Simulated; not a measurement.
**From PBEsol to G0W0: AsP (buckled honeycomb monolayer)**

Wanted: the fundamental gap of AsP (buckled honeycomb monolayer) with a many-body correction, and what it costs.

Method: PBEsol, then G0W0 on it, plane waves, PAW.

## (1) The starting structure

The cell holds 2 atoms: 1 P and 1 As. Its edges and angles: a = 3.273 Å, b = 3.273 Å, c = 29.700 Å, α = 90.0°, β = 90.0°, γ = 120.0°. Vacuum lies along c.

Structure file:

```cif
data_structure
_symmetry_space_group_name_H-M 'P 1'
_symmetry_Int_Tables_number 1
_cell_length_a 3.2727
_cell_length_b 3.2727
_cell_length_c 29.7000
_cell_angle_alpha 90.000
_cell_angle_beta 90.000
_cell_angle_gamma 120.000
_cell_volume 275.49
loop_
_atom_site_label
_atom_site_type_symbol
_atom_site_fract_x
_atom_site_fract_y
_atom_site_fract_z
_atom_site_occupancy
P1 P 0.33333 0.66667 0.47910 1
As2 As 0.66667 0.33333 0.52090 1
```

The start is a generated structure, not a measured one. The Coulomb interaction is cut off across the vacuum.

## (2) Relaxation

A relaxation at this level of theory: leftover forces would pass straight into the levels.

This step: DFT, PBEsol, plane waves, PAW; PAW set soft_1.

Contents of input.yaml:

```yaml
crystal:
  lattice:
    - [3.2727468745, 0.0, 0.0]
    - [-1.6363734372, 2.8342819335, 0.0]
    - [0.0, 0.0, 29.7]
  atoms:
    - { symbol: P, position: [0.3333333333, 0.6666666667, 0.4791012333] }
    - { symbol: As, position: [0.6666666667, 0.3333333333, 0.5208987667] }
  periodic: [true, true, false]
kpoints:
  mp_grid: { grid: [9, 9, 1] }
hamiltonian:
  xc: pbesol
  pseudopotentials: { kind: paw, paw: { folder: soft_1 }, xc_functional: pbe }
scf:
  occupations: { method: fermi_dirac, width: 0.02 }
relax:
  f_tol: 0.01
  max_steps: 100
  cell: {}
output:
  write_density: true
  write_potential: true
  elf: true
  volumetric_format: npy
```

Command:

```console
> dft run input.yaml --threads 4 --pin off --max-ram 17510MiB --backend cpu --events-out ev --progress --plain --runs-dir out
```

Numbers of over 12 decimals in the logs are rounded to 6 here.

Output:

```text
Engine: dft, aarch64-unknown-linux-gnu
Pseudopotentials: kind: paw
Pseudopotential: P, paw, valence charge 5, recommended cutoff 420 eV (normal), soft_1/P.paw
Pseudopotential: As, paw, valence charge 15, recommended cutoff 420 eV (normal), soft_1/As.paw
Functional definition: PBEsol
  exchange = pbesol_x
  correlation = pbesol_c
Crystal: 2 atoms, lattice volume = 275.494 Å³
Basis set: ecut = 420 eV, 5499 PW (Γ), exchange–correlation on 48×48×400 points (8 copies of the dense FFT grid, shifted against one another)
Bands: 14, of which v1, the nominal top of the filled ones, is band 10 counted from 1 (9 counted from 0)
Symmetry: 6 space group operations
Space group: P3m1 (ITA 156), of the structure as read, at distance tolerance 6.5e-5 Å
k-points: 12 of 81 (time reversal used)
Non-local potential: P, projectors of the file, l = 0: 2, l = 1: 2, l = 2: 1
Non-local potential: As, projectors of the file, l = 0: 2, l = 1: 2, l = 2: 3, l = 3: 1
PAW form: soft (Blöchl's): semilocal exchange-correlation on the pseudo side does not see the compensation charge
PAW frozen core: P, regenerated for the run's functional, and the local potential with it (the file was generated under x = pbe(κ = 0.804, μ = 0.219515), c = pbe(β = 0.066725))
PAW frozen core: As, regenerated for the run's functional, and the local potential with it (the file was generated under x = pbe(κ = 0.804, μ = 0.219515), c = pbe(β = 0.066725))
PAW one-centre angular grid: P, 110 points (default); XC on 64 Gauss nodes
PAW one-centre angular grid: As, 590 points (default); XC on 64 Gauss nodes
Initial density: superposition of atomic densities (neutral atoms: chi_scale 0, normalization atom)
Initial wavefunctions: pseudopotential atomic-orbital guess
Functional: x = pbesol(κ = 0.804, μ = 0.123457), c = pbesol(β = 0.046)
iter 1 solved again at ethr=2.73e-3 eV; its pass at ethr=3.10e-3 eV (dr2=5.46e-1 eV) is discarded
SCF iter   1: F=—  HF=-5552.765158 eV  |F-HF|=—  |Δ(HF+E_count)|=         —  Δρ=1.42e-2  dr2=5.38e-1  ethr=2.73e-3  ⟨swp⟩=1.1  Hψ=2078  notcnv=0
preconditioner: auto → none  [insulator: Δε(μ)=1.984 eV  Ē_g=10.612 eV  σ=0.020 eV  W_gap=1.00  n_scr=16 (ndim 8)  ℏωp=7.1 eV  f_vac=0.802  D(μ)=0.00/eV (n_scr^D=0)  ε∞_Penn≈1.4]
SCF iter   2: F=—  HF=-5552.728041 eV  |F-HF|=—  |Δ(HF+E_count)|=   3.71e-2  Δρ=7.69e-3  dr2=7.10e-1  ethr=2.69e-3  ⟨swp⟩=4.5  Hψ=491  notcnv=0
SCF iter   3: F=—  HF=-5552.746007 eV  |F-HF|=—  |Δ(HF+E_count)|=   1.80e-2  Δρ=6.67e-3  dr2=8.50e-1  ethr=2.69e-3  ⟨swp⟩=4.6  Hψ=504  notcnv=0
SCF iter   4: F=—  HF=-5552.629343 eV  |F-HF|=—  |Δ(HF+E_count)|=   1.17e-1  Δρ=1.52e-3  dr2=3.44e-3  ethr=2.69e-3  ⟨swp⟩=3.4  Hψ=443  notcnv=0
SCF iter   5: F=—  HF=-5552.628051 eV  |F-HF|=—  |Δ(HF+E_count)|=   1.29e-3  Δρ=3.67e-4  dr2=4.72e-4  ethr=1.72e-5  ⟨swp⟩=4.9  Hψ=525  notcnv=0
SCF iter   6: F=—  HF=-5552.627967 eV  |F-HF|=—  |Δ(HF+E_count)|=   8.43e-5  Δρ=1.35e-4  dr2=2.36e-5  ethr=2.36e-6  ⟨swp⟩=2.8  Hψ=250  notcnv=0
SCF iter   7: F=—  HF=-5552.627949 eV  |F-HF|=—  |Δ(HF+E_count)|=   1.82e-5  Δρ=2.32e-5  dr2=6.46e-7  ethr=1.18e-7  ⟨swp⟩=2.8  Hψ=321  notcnv=0
SCF iter   8: F=—  HF=-5552.627949 eV  |F-HF|=—  |Δ(HF+E_count)|=   1.31e-7  Δρ=9.04e-6  dr2=6.12e-7  ethr=5.00e-10  ⟨swp⟩=15.8  Hψ=1732  notcnv=0
SCF iter   9: F=-5552.627948 eV  HF=-5552.627948 eV  |F-HF|=6.85e-8  |Δ(HF+E_count)|=   3.21e-7  Δρ=2.79e-6  dr2=6.11e-8  ethr=5.00e-10  ⟨swp⟩=11.8  Hψ=1403  notcnv=0
SCF 1 converged in 9 iterations: F = -5552.627948 eV  dr2 = 6.11e-8
  greatest PAW one-centre occupation: 0.999 electrons in one spin orbital (limit 2), on the As atom at site 1 (counted from 0), in its partial waves of l = 2
relax step   1: F+E_penalty+E_count = -5552.62794837 eV  Δ(F+E_penalty+E_count) = +0.000e0 eV  max|allowed force component| = 1.951e0 eV/Å  Δτ_max = 0.0000 Å  P = +5.265 N/m  Ω = 275.494 Å³  fix = [c, alpha, beta]  reactions: c +0.000 N/m  (9 SCF iters, dr2 threshold 1.00e-7 eV, accepted)
[...]
relax step   2: F+E_penalty+E_count = -5552.78161358 eV  Δ(F+E_penalty+E_count) = -1.537e-1 eV  max|allowed force component| = 1.936e-1 eV/Å  Δτ_max = 0.0436 Å  P = +2.190 N/m  Ω = 283.669 Å³  energy of the carried Pulay correction = -1.754e-4 eV  fix = [c, alpha, beta]  reactions: c +0.000 N/m  (7 SCF iters, dr2 threshold 2.00e-7 eV, accepted)
[...]
relax step   3: F+E_penalty+E_count = -5552.81049466 eV  Δ(F+E_penalty+E_count) = -2.888e-2 eV  max|allowed force component| = 7.999e-2 eV/Å  Δτ_max = 0.0056 Å  P = +0.314 N/m  Ω = 295.624 Å³  energy of the carried Pulay correction = -4.228e-4 eV  fix = [c, alpha, beta]  reactions: c +0.000 N/m  (6 SCF iters, dr2 threshold 2.00e-7 eV, accepted)
[...]
relax step   4: F+E_penalty+E_count = -5552.81118650 eV  Δ(F+E_penalty+E_count) = -6.918e-4 eV  max|allowed force component| = 1.083e-2 eV/Å  Δτ_max = 0.0010 Å  P = +0.028 N/m  Ω = 297.402 Å³  energy of the carried Pulay correction = -4.587e-4 eV  fix = [c, alpha, beta]  reactions: c +0.000 N/m  (5 SCF iters, dr2 threshold 2.00e-7 eV, accepted)
[...]
relax step   5: F+E_penalty+E_count = -5552.81119114 eV  Δ(F+E_penalty+E_count) = -4.637e-6 eV  max|allowed force component| = 3.911e-4 eV/Å  Δτ_max = 0.0003 Å  P = +0.002 N/m  Ω = 297.544 Å³  energy of the carried Pulay correction = -4.616e-4 eV  fix = [c, alpha, beta]  reactions: c +0.000 N/m  (6 SCF iters, dr2 threshold 7.33e-9 eV, accepted)
[...]
relax step   6: F+E_penalty+E_count = -5552.81185036 eV  Δ(F+E_penalty+E_count) = -6.592e-4 eV  max|allowed force component| = 8.744e-4 eV/Å  Δτ_max = 0.0000 Å  P = +0.013 N/m  Ω = 297.544 Å³  fix = [c, alpha, beta]  reactions: c +0.000 N/m  stress off target by 1.33e-2 N/m on what of the cell is left free  SCF on the basis re-selected at this cell (its energy is not comparable with the rows above)  (7 SCF iters)
basis re-selected at this cell: Δ(F+E_penalty+E_count) = -6.592e-4 eV, ΔP = +0.011 N/m vs the last step (what re-selecting the basis moved, of the pressure what is left beyond the Pulay correction that the steps carried, after the strain that the cell walked since its last selection, with what the two solves' SCF thresholds leave and, on support functions, any second-order correction that the steps lacked; it is no m [...]
SCF converged after 7 iterations
Free energy (F): -5552.811850 eV
Harris-Foulkes:  -5552.811850 eV  (|F-HF|=1.08e-10)
Internal energy: -5552.811850 eV  (E = F + TS)
E sigma→0 (E₀):  -5552.811850 eV
Fermi energy:    -4.889046 eV
--- Per-component energies (eV) ---
  E_band       = -518.429904
  E_kinetic    = 163.862083
  E_local      = -25811.554870  (includes V_loc(G=0)·N_el)
  E_nonlocal   = -358.540374
  E_hartree    = 12871.026261
  E_xc         = -140.801306
  E_vxc        = -132.947646  (∫ρ·V_xc dr)
  E_paw        = -2514.514518  (= ΣΔE_a)
  E_vpaw       = -121.301667  (= ΣTr[D̂ρ^β])
  E_aug_tail   = -0.000007  (compensation charges beyond the density's cutoff)
  E_ewald      = 10236.698356
  E_core_change = 1.012526  (= ΣΔE_core)
  E_smearing   = -0.000000  (= −TS)
  E_closure    = -0.000000  (closes the sum)
  Σ components = -5552.811850   (vs F -5552.811850, Δ=0.00e0)
--- Forces (eV/Å), atoms counted from 1 ---
  atom   1  P      0.00000000    -0.00000000     0.00087448
  atom   2  As    -0.00000000     0.00000000    -0.00087435
  max |Σ_I F_I| component: 1.29e-7 eV/Å
--- 2D stress c σ (N/m, compression-positive) ---
        0.013297       0.000000       0.000000
       -0.000000       0.013297       0.000000
        0.000000       0.000000       0.000000
  P = ½ c Tr σ = 0.0133 N/m
--- Band table (eV; the first three rows and the last of 12) ---
  k-point 0: bands = [... 6 lower, -12.5823, -6.3582, -5.7187, -5.7187, -2.8253, -1.9362, -1.9362, -0.6943]
  k-point 1: bands = [... 6 lower, -12.4946, -7.1533, -6.2531, -6.1157, -2.6651, -1.4990 (-1.4990°), -1.4078, -0.4136]
  k-point 2: bands = [... 6 lower, -12.4240, -9.0695, -6.8465, -6.0599, -3.6061, -0.8808 (-0.8808°), -0.8050, 0.0927]
  k-point 11: bands = [... 6 lower, -15.2709, -10.7544, -7.7390, -7.6632, -3.8027, -0.7761, -0.6392, 2.5275]
  ° read free of the cell's end (the report's vacuum.weakly_bound_levels)
--- Relaxed structure (5 steps of the walk, 5 accepted, 1 SCFs on fresh bases) ---
  F+E_penalty+E_count = -5552.81185036 eV   max|allowed force component| = 8.744e-4 eV/Å   (the final SCF, on the basis selected at the relaxed cell)
  cell:  # Å, volume = 297.5438 Å³
    - [3.401198, -3.000048233816175e-11, 0]
    - [-1.700599, 2.945524, 0]
    - [0, 0, 29.7]
  atoms:
    - { symbol: P, position: [0.333333, 0.666667, 0.477781] }
    - { symbol: As, position: [0.666667, 0.333333, 0.522219] }
```

Elapsed: 8.2 s, on 4 threads of Arm Neoverse V1, shared host; peak memory 0.52 GiB; 30 s of CPU time.

Step by step:

```csv
step,energy less that of the first step (eV),largest force component (eV/Å),volume (Å³)
1,0.0000,1.9509,275.49
2,-0.1537,0.1936,283.67
3,-0.1825,0.0800,295.62
4,-0.1832,0.0108,297.40
5,-0.1832,0.0004,297.54
6*,-0.1839,0.0009,297.54
```

Relaxation steps marked * repeat the geometry before them on a plane-wave basis chosen anew for their cell, so energy and pressure can jump there.

Forces are held to the 6 operations that the run works with; a distortion that breaks them can't arise in this run.

```csv
cell as run,before,after,change
a (Å),3.273,3.401,+3.9 %
b (Å),3.273,3.401,+3.9 %
```

The atoms that moved most (Å, along periodic axes as changes of fractional coordinates times the final cell, across vacuum about the mean position):

```csv
atom,dx,dy,dz,length
P1,0.000,0.000,-0.039,0.039
As2,0.000,0.000,0.039,0.039
```

Final coordinates:

```xyz
2
Lattice="3.4012 0.0000 0.0000 -1.7006 2.9455 0.0000 0.0000 0.0000 29.7000" Properties=species:S:1:pos:R:3
P     0.0000    1.9637   14.1901
As    1.7006    0.9818   15.5099
```

## (3) The PBEsol band structure

The cheap functional maps the bands first; the places of the edges decide which points the dearer methods must see.

The cell differs from the one that the last finished run ended in (c 29.700 → 25.800 Å).

Contents of input.yaml:

```yaml
crystal:
  lattice:
    - [3.4011980971, 0.0, 0.0]
    - [-1.7005990485, 2.9455239554, 0.0]
    - [0.0, 0.0, 25.8]
  atoms:
    - { symbol: P, position: [0.3333333333, 0.6666666667, 0.4744223159] }
    - { symbol: As, position: [0.6666666667, 0.3333333333, 0.5255776841] }
  periodic: [true, true, false]
kpoints:
  mp_grid: { grid: [6, 6, 1] }
  band_path:
    path:
      - [0, 0, 0]
      - [0.5, 0, 0]
      - [0.3333333333333, 0.3333333333333, 0]
      - [0, 0, 0]
    npoints: 10
hamiltonian:
  xc: pbesol
  pseudopotentials: { kind: paw, paw: { folder: soft_1 }, xc_functional: pbe }
scf:
  occupations: { method: fermi_dirac, width: 0.02 }
  n_extra_bands: 4
output:
  eigenvalues: true
  forces: true
  stress: true
  write_density: true
  write_potential: true
  elf: true
  volumetric_format: npy
```

Output:

```text
[...]
Crystal: 2 atoms, lattice volume = 258.472 Å³
Basis set: ecut = 420 eV, 5091 PW (Γ), exchange–correlation on 48×48×360 points (8 copies of the dense FFT grid, shifted against one another)
Bands: 14, of which v1, the nominal top of the filled ones, is band 10 counted from 1 (9 counted from 0)
Symmetry: 6 space group operations
[...]
k-points: 7 of 36 (time reversal used)
[...]
SCF iter   9: F=-5552.786841 eV  HF=-5552.786841 eV  |F-HF|=1.02e-8  |Δ(HF+E_count)|=   5.98e-8  Δρ=1.60e-6  dr2=1.46e-8  ethr=5.00e-10  ⟨swp⟩=16.9  Hψ=902  notcnv=0
SCF 1 converged in 9 iterations: F = -5552.786841 eV  dr2 = 1.46e-8
[...]
NSCF: frozen V_eff on 31 k-points
WARN: The output density's exchange-correlation potential varies sharply where the density is thin. Do not read a vacuum level from v_tot or v_xc, or from such a field of the output density. On a cell that repeats whose density bears no net charge and no dipole along the vacuum's axis use v_es (v_loc + v_h of the components); under efield.dipole_correction with no amplitude use v_es + v_field, which holds any externa [...]
SCF converged after 9 iterations
Free energy (F): -5552.786841 eV
[...]
Internal energy: -5552.786841 eV  (E = F + TS)
E sigma→0 (E₀):  -5552.786841 eV
Fermi energy:    -4.875246 eV
[...]
--- Forces (eV/Å), atoms counted from 1 ---
  atom   1  P      0.00000000     0.00000000     0.03844661
  atom   2  As    -0.00000000    -0.00000000    -0.03846186
  max |Σ_I F_I| component: 1.53e-5 eV/Å
--- 2D stress c σ (N/m, compression-positive) ---
        0.168605      -0.000000       0.000000
       -0.000000       0.168605       0.000000
        0.000000       0.000000       0.000000
  P = ½ c Tr σ = 0.1686 N/m
--- Band table (eV; the first three rows and the last of 7) ---
  k-point 0: bands = [... 6 lower, -12.5694, -6.3485, -5.7030, -5.7030, -2.8134, -1.9223, -1.9223, -0.6890]
  k-point 1: bands = [... 6 lower, -12.4101, -8.1660, -6.4628, -6.1366, -3.1228, -1.1343 (-1.1343°), -0.8386, -0.1145]
  k-point 2: bands = [... 6 lower, -13.1475, -9.7484, -7.4393, -6.3120, -4.0255, -1.7662, -0.6997, 0.9991]
  k-point 6: bands = [... 6 lower, -15.2556, -10.7406, -7.7268, -7.6507, -3.7906, -0.7658, -0.6284, 2.5366]
  ° read free of the cell's end (the report's vacuum.weakly_bound_levels)
```

Wall time 2.2 s (4 threads); peak memory 0.46 GiB.

This step gave:

- filled bands: 10
- gap: 1.678 eV
- valence top at: Γ
- conduction bottom at: k = (0.000, 0.333, 0.000)
- least direct gap: 2.149 eV
- cell height: 25.80 Å
- thickness between outer atoms: 1.320 Å
- ionisation potential (top face): 5.468 eV
- electron affinity (top face): 3.791 eV

The gap is indirect, with the least direct gap 0.47 eV higher.

The electronic bands at the labelled points (eV, zero at the top of the highest nominally filled band):

```csv
point,band 7,band 8,band 9,band 10,band 11,band 12,band 13,band 14
Γ,-6.87,-0.65,0.00,0.00,2.89,3.78,3.78,5.01
halfway,-6.78,-3.69,-1.30,-0.34,1.92,4.71,4.92,5.98
M,-9.05,-3.45,-2.11,-1.61,1.95,3.22,4.94,6.25
halfway,-9.10,-4.13,-2.64,-1.57,2.69,4.00,4.51,6.76
K,-9.55,-5.04,-2.02,-1.95,1.91,4.94,5.07,8.24
halfway,-6.92,-3.69,-2.56,-0.30,3.06,3.88,5.36,6.34
Γ,-6.87,-0.65,0.00,0.00,2.89,3.78,3.78,5.01
```

The electronic bands as a text plot (rows in eV, shown from -8.0 to 5.0 only):

```
    4.7 |+    +++++++++++++++++++++++++++++++              ++   +
    4.2 |   ++++    ++             +         ++       +++    +++
    3.7 |+++          ++++        +            +++++++   ++++++++
    3.1 |+++++            +++++++++            ++++++++++++++++++
    2.6 |     ++               +   ++        ++
    2.0 |       ++++    +++++++      ++++++++
    1.5 |           ++++
    0.9 |
    0.4 |
   -0.1 |*****  ****                                *****    ****
   -0.7 |*******    ****                       *****     ********
   -1.2 |   **  ****    ****                 **          ****
   -1.8 |           ******  *****************         ***
   -2.3 |     **          ********   ****  **       **   **
   -2.8 |       **                ***        **
   -3.4 |                 ********             *****  ***
   -3.9 |         ********        **           *******
   -4.5 |                           **       **
   -5.0 |                             *******
   -5.6 |
   -6.1 |
   -6.6 |***********                                  ***********
   -7.2 |           **                            ****
   -7.7 |             **
         Γ                   M           K                      Γ
```

Valence density in the ca plane at fractional y = 0.333, with atoms of As within 0.2 Å of it. It is the smooth field of the valence electrons, not physical close to the nuclei.

Values in e/Å³, 5 rows by 16 columns, each cell a mean:
```
 0  0  0  0  0  0  0  0  2  1  0  0  0  0  0  0
 0  0  0  0  0  0  0  0 15  6  0  0  0  0  0  0
 0  0  0  0  0  0  0  0  2  1  0  0  0  0  0  0
 0  0  0  0  0  0  0  0  0  0  0  0  0  0  0  0
 0  0  0  0  0  0  0  0  0  0  0  0  0  0  0  0
```
Columns run along c (16.0 Å, from fractional 0.19 to 0.81 of the cell), rows up along a (3.4 Å). Atoms in or near the plane, at fractional coordinates: As at (0.53, 0.67).

ELF in the ca plane at fractional y = 0.333, with atoms of As within 0.2 Å of it. It is the smooth field of the valence electrons, not physical close to the nuclei.

Values, 5 rows by 16 columns, each cell a mean:
```
0.00 0.00 0.00 0.00 0.00 0.03 0.17 0.44 0.52 0.72 0.67 0.14 0.01 0.00 0.00 0.00
0.00 0.00 0.00 0.00 0.00 0.00 0.03 0.26 0.23 0.60 0.84 0.28 0.01 0.00 0.00 0.00
0.00 0.00 0.00 0.00 0.00 0.02 0.16 0.43 0.50 0.72 0.69 0.15 0.01 0.00 0.00 0.00
0.00 0.00 0.00 0.00 0.01 0.17 0.62 0.67 0.50 0.33 0.14 0.01 0.00 0.00 0.00 0.00
0.00 0.00 0.00 0.00 0.01 0.18 0.64 0.67 0.48 0.29 0.11 0.01 0.00 0.00 0.00 0.00
```
Columns run along c (16.0 Å, from fractional 0.19 to 0.81 of the cell), rows up along a (3.4 Å). Atoms in or near the plane, at fractional coordinates: As at (0.53, 0.67).

(Part 1 of 2 ends here.)

[Paths, hosts, dates, memory and timing lines, banners, echoed tables and standing remarks are left out of the program output.]

[Logs are printed without paths, hosts, clocks, repeated set-up lines and the standing remarks that a program may print on its own settings, such as how far it seeks lower states.]

[Runs of the session that timed out or met a known fault of the program may be left out.]

[Cells called generated may have been cut or substituted from an entry of the Crystallography Open Database or the Materials Project.]

[Hosts, paths, dates, database ids (printed as entryN), source tags and the programs' standing remarks are cut or masked in the printed files.]
